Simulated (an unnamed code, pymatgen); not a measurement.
# An unknown phase: cell and symmetry from its lines

The list is the powder pattern of one crystalline phase, taken with X-rays of λ = 0.1173 Å. Its formula is As3Zn4Li.

The pattern is calculated, not measured: kinematic powder X-ray diffraction, neutral independent atoms without anomalous dispersion, Lorentz-polarisation factor of an unpolarised beam without monochromator (pymatgen; no thermal factor). Listed are lines of intensity 0.1 or more between 1° and 6°, the first 28.

2θ in degrees (relative intensity): 1.372 (21), 1.637 (4.8), 1.775 (31), 2.057 (1.0), 2.136 (33), 2.316 (0.9), 2.415 (13), 2.630 (3.9), 2.691 (12), 2.743 (0.5), 3.098 (100), 3.195 (5.2), 3.275 (46), 3.346 (6.0), 3.429 (1.3), 3.551 (7.7), 3.590 (6.4), 3.662 (1.2), 3.725 (9.1), 3.800 (8.1), 3.868 (0.7), 3.910 (13), 4.116 (11), 4.138 (9.0), 4.200 (2.2), 4.273 (0.6), 4.430 (0.5), 4.576 (3.8)

Find the lattice, the cell and the symmetry.

A cell with tetragonal axes accounts for every line: 1/d² = (h² + k²)/a² + l²/c². Least squares over the listed lines gives 1/a² = 0.059346 and 1/c² = 0.010412 Å⁻².

```
2θ (°)  1/d² obs  hkl  1/d² calc
 1.372   0.04167  002    0.04165
 1.637   0.05932  100    0.05935
 1.775   0.06975  101    0.06976
 2.057   0.09367  003    0.09370
 2.136   0.10100  102    0.10099
 2.316   0.11873  110    0.11869
 2.415   0.12910  111    0.12910
 2.630   0.15311  103    0.15305
 2.691   0.16029  112    0.16034
 2.743   0.16654  004    0.16659
 3.098   0.21243  113    0.21240
 3.195   0.22594  104    0.22593
 3.275   0.23739  200    0.23738
 3.346   0.24779  201    0.24780
 3.429   0.26023  005    0.26029
 3.551   0.27908  202    0.27903
 3.590   0.28524  114    0.28528
 3.662   0.29679  210    0.29673
 3.725   0.30708  211    0.30714
 3.800   0.31957  105    0.31964
 3.868   0.33111  203    0.33109
 3.910   0.33833  212    0.33838
 4.116   0.37491  006    0.37482
 4.138   0.37892  115    0.37898
 4.200   0.39036  213    0.39043
 4.273   0.40404  204    0.40397
 4.430   0.43426  106    0.43416
 4.576   0.46334  214    0.46332
```

Cell: a = 4.105 Å, c = 9.800 Å; volume 165.1 Å³.

In the true structure no condition holds for general hkl: the lattice is primitive. The space group sets no further condition on zones or rows. Absences alone leave P4, P-4, P4/m, P422, P4mm, P-42m, P-4m2 and P4/mmm; intensities must choose among them.

In the model, 1 formula unit of As3Zn4Li fills the cell, 20.6 Å³ a site, density 4.96 g/cm³.

Structure used (As3Zn4Li, P4/mmm (no. 123)):

```
site   atom    x    y       z    occupancy
  1a     As    0    0       0            1
  2h     As  1/2  1/2  0.6781            1
  4i  Zn/Li  1/2    0  0.8281  0.995/0.005
  1b  Li/Zn    0    0     1/2    0.98/0.02
```

The structure is made up (other elements in a known structure type) and was relaxed with DFT (PBE) in that symmetry; it need not be stable. For this simulation it was changed by hand, without relaxation: 0.02 of the Li on site 4 is exchanged with Zn of site 3.

Run times and hardware (LiZn4As3), all on 4 threads of AMD EPYC 7R13 (Zen 3), shared host:

| program | run | level | atoms | k-mesh | cutoff | wall time |
| --- | --- | --- | --- | --- | --- | --- |
| pymatgen | X-ray powder pattern | – | – | – | – | 1.2 s |
| unnamed code | cell relaxation | PBE | 8 | 7×7×3 | 420 eV | 21 s |

[Logs are printed without paths, hosts, clocks, repeated set-up lines and the standing remarks that a program may print on its own settings, such as how far it seeks lower states.]

[A formula made up here can match a known compound.]
